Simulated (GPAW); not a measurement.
# Work function of Cl-GeGe-Cl chair monolayer at several levels, part 2 of 2

How far do functional and basis move the work function of Cl-GeGe-Cl chair monolayer?

GPAW 26.7.0; GPAW, PAW setups; layer in a repeated cell with vacuum, relaxation of atoms and in-plane cell (the session's first sound run).

So far, upper work function (eV): step 3 (plane waves, PBE) 6.23; step 4 (LDA) 6.40; step 5 (GPAW, PAW setups) 6.44; step 6 (RPBE) 6.17.

**7. Self-consistent run: xc = "vdW-DF2"**

The same geometry under vdW-DF2, to see how far the functional moves the levels against the vacuum (the van der Waals functionals take revPBE setups).

run.py

```python
import json
import numpy as np
from ase import Atoms
from gpaw import GPAW, PW

slab = Atoms(
    ['Cl', 'Ge', 'Ge', 'Cl'],
    positions=[
        [2.11346, 1.22020, 8.00000],
        [2.11346, 1.22020, 10.19066],
        [0.00000, 2.44041, 10.87006],
        [0.00000, 2.44041, 13.06072]],
    cell=[[4.22691, -0.0, 0.0], [-2.11346, 3.66061, 0.0], [0.0, 0.0, 21.0607]],
    pbc=[True, True, False])

slab.calc = GPAW(mode=PW(400), xc='vdW-DF2', kpts={'size': (9, 9, 1), 'gamma': True},
                 occupations={'name': 'fermi-dirac', 'width': 0.05}, nbands='200%',
                 convergence={'density': 1e-05}, maxiter=200,
                 poissonsolver={'dipolelayer': 'xy'},
                 symmetry={'tolerance': 1e-3}, txt='slab.txt')
result = {}
energy = slab.get_potential_energy()
fermi = slab.calc.get_fermi_level()
v = slab.calc.get_electrostatic_potential().mean((0, 1)) - fermi
n = slab.calc.get_pseudo_density().mean((0, 1))
L = slab.cell[2, 2]
z = np.arange(len(v)) * L / len(v)
low, high = slab.positions[:, 2].min(), slab.positions[:, 2].max()
below, above = np.interp([low - 5.8, high + 5.8], z, v)
slopes = [np.interp(x, z, np.gradient(v, z)) for x in (low - 5.8, high + 5.8)]
eps = np.array([[slab.calc.get_eigenvalues(k, s) for k in range(len(slab.calc.get_ibz_k_points()))]
                for s in range(slab.calc.get_number_of_spins())]) - fermi
top, bottom = eps[eps < 0].max(), eps[eps > 0].min()
dipole = slab.get_dipole_moment()[2]
print(f'energy {energy:.4f} eV, Fermi level {fermi:.4f} eV, dipole {dipole:.5f} e A')
print(f'potential 5.8 A off the faces, from the Fermi level: lower {below:.4f} eV, upper {above:.4f} eV')
print(f'slope of the potential there: lower {slopes[0]:.5f}, upper {slopes[1]:.5f} eV/A')
print(f'nearest levels on the mesh: {top:.4f} and {bottom:.4f} eV')
print('magnetic moment', round(slab.get_magnetic_moment(), 3))
result.update(energy=energy, fermi=fermi, dipole=dipole, below=below, above=above, slopes=slopes, edges=[top, bottom],
              z=z.tolist(), v=v.tolist(), n=n.tolist(), positions=slab.positions.tolist(),
              forces=slab.get_forces(apply_constraint=False).tolist(), moments=slab.get_magnetic_moments().tolist())
json.dump(result, open('result.json', 'w'))
```

The run is started by

```sh
> OMP_NUM_THREADS=1 OPENBLAS_NUM_THREADS=1 python run.py
```

The job ended after 31 s (1 thread of Intel Xeon Platinum 8488C (Sapphire Rapids), shared host; peak memory 0.42 GiB).

Numbers from this step:

| Quantity | Value |
| --- | --- |
| dipole along the normal | 0.001608 e·Å |
| levels nearest the Fermi level on the mesh | -0.01769, 1.084 eV from the Fermi level |
| upper work function | 6.610 eV |
| lower work function | 6.613 eV |

The upper face's work function is 6.610 eV, against 6.232 eV in the first plane-wave PBE run at this geometry.

**8. Self-consistent run: xc = "revPBE"**

The same geometry under revPBE, to see how far the functional moves the levels against the vacuum.

run.py, as its differences from that of step 7:

```diff
@@ -15,3 +15,3 @@
 
-slab.calc = GPAW(mode=PW(400), xc='vdW-DF2', kpts={'size': (9, 9, 1), 'gamma': True},
+slab.calc = GPAW(mode=PW(400), xc='revPBE', kpts={'size': (9, 9, 1), 'gamma': True},
                  occupations={'name': 'fermi-dirac', 'width': 0.05}, nbands='200%',
```

Wall time 17 s (1 thread); peak memory 0.22 GiB.

This step gave:

```yaml
levels_nearest_the_fermi_level_on_the_mesh: -0.03589, 1.214 eV from the Fermi level
upper_work_function: 6.161 eV
lower_work_function: 6.165 eV
```

The upper face's work function is 6.161 eV, against 6.232 eV in the first plane-wave PBE run at this geometry.

**9. Real-space grid: mode = "fd"**

A real-space grid is a second complete basis, so it checks the plane-wave result.

run.py, as its differences from that of step 8:

```diff
@@ -3,3 +3,3 @@
 from ase import Atoms
-from gpaw import GPAW, PW
+from gpaw import GPAW
 
@@ -15,3 +15,3 @@
 
-slab.calc = GPAW(mode=PW(400), xc='revPBE', kpts={'size': (9, 9, 1), 'gamma': True},
+slab.calc = GPAW(mode='fd', h=0.18, xc='PBE', kpts={'size': (9, 9, 1), 'gamma': True},
                  occupations={'name': 'fermi-dirac', 'width': 0.05}, nbands='200%',
```

Wall time 87 s (1 thread); peak memory 0.5 GiB.

Numbers from this step:

```
dipole along the normal                    : 2.80e-4 e·Å
levels nearest the Fermi level on the mesh : -0.02464, 1.183 eV from the Fermi level
upper work function                        : 6.230 eV
lower work function                        : 6.233 eV
```

The upper face's work function is 6.230 eV, against 6.232 eV in the first plane-wave PBE run at this geometry.

**10. Atomic orbitals: mode = "lcao"**

Atom-centred orbitals end a few angstrom from the surface, which tests how much the density's tail matters.

run.py, as its differences from that of step 9:

```diff
@@ -15,4 +15,4 @@
 
-slab.calc = GPAW(mode='fd', h=0.18, xc='PBE', kpts={'size': (9, 9, 1), 'gamma': True},
-                 occupations={'name': 'fermi-dirac', 'width': 0.05}, nbands='200%',
+slab.calc = GPAW(mode='lcao', basis='dzp', h=0.18, xc='PBE', kpts={'size': (9, 9, 1), 'gamma': True},
+                 occupations={'name': 'fermi-dirac', 'width': 0.05}, nbands='120%',
                  convergence={'density': 1e-05}, maxiter=200,
```

Elapsed: 24 s, on 1 thread; peak memory 0.27 GiB.

This step gave:

| Quantity | Value |
| --- | --- |
| levels nearest the Fermi level on the mesh | -0.02234, 1.157 eV from the Fermi level |
| upper work function | 5.862 eV |
| lower work function | 5.866 eV |

The upper face's work function is 5.862 eV, against 6.232 eV in the first plane-wave PBE run at this geometry.

**11. Cost and result by level**

Times are for 1 thread of Intel Xeon Platinum 8488C (Sapphire Rapids), shared host. The runs compared:

| no. | run | upper work function (eV) | lower work function (eV) | time | memory (GiB) |
| --- | --- | --- | --- | --- | --- |
| 1 | pw | 6.232 | 6.236 | 17 s | 0.22 |
| 2 | LDA | 6.397 | 6.401 | 17 s | 0.21 |
| 3 | optPBE vdW | 6.436 | 6.440 | 30 s | 0.42 |
| 4 | RPBE | 6.174 | 6.177 | 18 s | 0.22 |
| 5 | vdW DF2 | 6.610 | 6.613 | 31 s | 0.42 |
| 6 | revPBE | 6.161 | 6.165 | 17 s | 0.22 |
| 7 | fd | 6.230 | 6.233 | 87 s | 0.5 |
| 8 | lcao | 5.862 | 5.866 | 24 s | 0.27 |

**12. Side by side**

Results and costs are gathered.

This step: comparison of work functions, dipole and cost (GPAW 26.7.0).

Ladder, by row:

| step | code | work function, upper (eV) | work function, lower (eV) | dipole (e Å) | wall time (s) | peak memory (GiB) | threads |
| --- | --- | --- | --- | --- | --- | --- | --- |
| pw | GPAW | 6.232 | 6.236 | 0.001612 | 17.14 | 0.22 | 1 |
| LDA | GPAW | 6.397 | 6.401 | 0.001629 | 16.7 | 0.21 | 1 |
| optPBE-vdW | GPAW | 6.436 | 6.44 | 0.001608 | 29.94 | 0.42 | 1 |
| RPBE | GPAW | 6.174 | 6.177 | 0.001606 | 17.5 | 0.22 | 1 |
| vdW-DF2 | GPAW | 6.61 | 6.613 | 0.001608 | 31.34 | 0.42 | 1 |
| revPBE | GPAW | 6.161 | 6.165 | 0.001608 | 17.33 | 0.22 | 1 |
| fd | GPAW | 6.23 | 6.233 | 2.80e-4 | 87.42 | 0.5 | 1 |
| lcao | GPAW | 5.862 | 5.866 | 2.80e-4 | 24.05 | 0.27 | 1 |

**13. A changed run**

One more run, with changed settings.

This step: GPAW, PAW setups; slab in vacuum (GPAW 26.7.0).

run.py, as its differences from that of step 10:

```diff
@@ -3,3 +3,4 @@
 from ase import Atoms
-from gpaw import GPAW
+from gpaw import GPAW, PW
+from gpaw.external import ConstantElectricField
 
@@ -15,6 +16,7 @@
 
-slab.calc = GPAW(mode='lcao', basis='dzp', h=0.18, xc='PBE', kpts={'size': (9, 9, 1), 'gamma': True},
-                 occupations={'name': 'fermi-dirac', 'width': 0.05}, nbands='120%',
-                 convergence={'density': 1e-05}, maxiter=200,
+slab.calc = GPAW(mode=PW(400), xc='PBE', kpts={'size': (9, 9, 1), 'gamma': True},
+                 occupations={'name': 'fermi-dirac', 'width': 0.05}, nbands='200%',
+                 convergence={'density': 1e-05}, maxiter=50,
                  poissonsolver={'dipolelayer': 'xy'},
+                 external=ConstantElectricField(1.5, [0, 0, 1]),
                  symmetry={'tolerance': 1e-3}, txt='slab.txt')
```

The job ended after 88 s (1 thread; peak memory 0.33 GiB).

The run finished. A setting was moved off its sound value on purpose, so it serves as a test and not as the result.

The fault put into the input: a field far too strong (field = 1.5).

Side by side:

| quantity | this run | sound run | difference |
| --- | --- | --- | --- |
| dipole along the normal (e·Å) | 1.0057 | 0.0016123 | 1.00 |

The two runs differ clearly in the dipole along the normal: 1.01 e·Å against 0.00161 e·Å.

**14. Outcome**

| Property | Result |
| --- | --- |
| work function, both faces | 6.23 eV |
| dipole along the normal | 0.0016 e Å, near the numerical noise |

What this shows: With plane waves and PBE the work function is 6.23 eV on the upper face and 6.24 eV on the lower. Over the sound runs of the table the upper face's work function spans 5.862 (lcao) to 6.610 eV (vdW-DF2). Atomic orbitals miss the plane-wave value by -0.37 eV, since they describe the tail of the density in the vacuum poorly. The starting lattice was a guess from atomic radii; the relaxation moved it by 7 %. The small printed dipole stands for a step of -19 meV from the lower to the upper face, and the probes find -3.3 meV; values this small are near the numerical noise of both. A level lies at the Fermi level, so the layer came out without a gap at this level of theory, however far the next level lies. The layer's cell and atoms come from the relaxation; spin-orbit coupling and temperature are left out.

[Logs are printed without paths, hosts, clocks, repeated set-up lines and the standing remarks that a program may print on its own settings, such as how far it seeks lower states.]

[Hosts, paths, dates, database ids (printed as entryN), source tags and the programs' standing remarks are cut or masked in the printed files.]
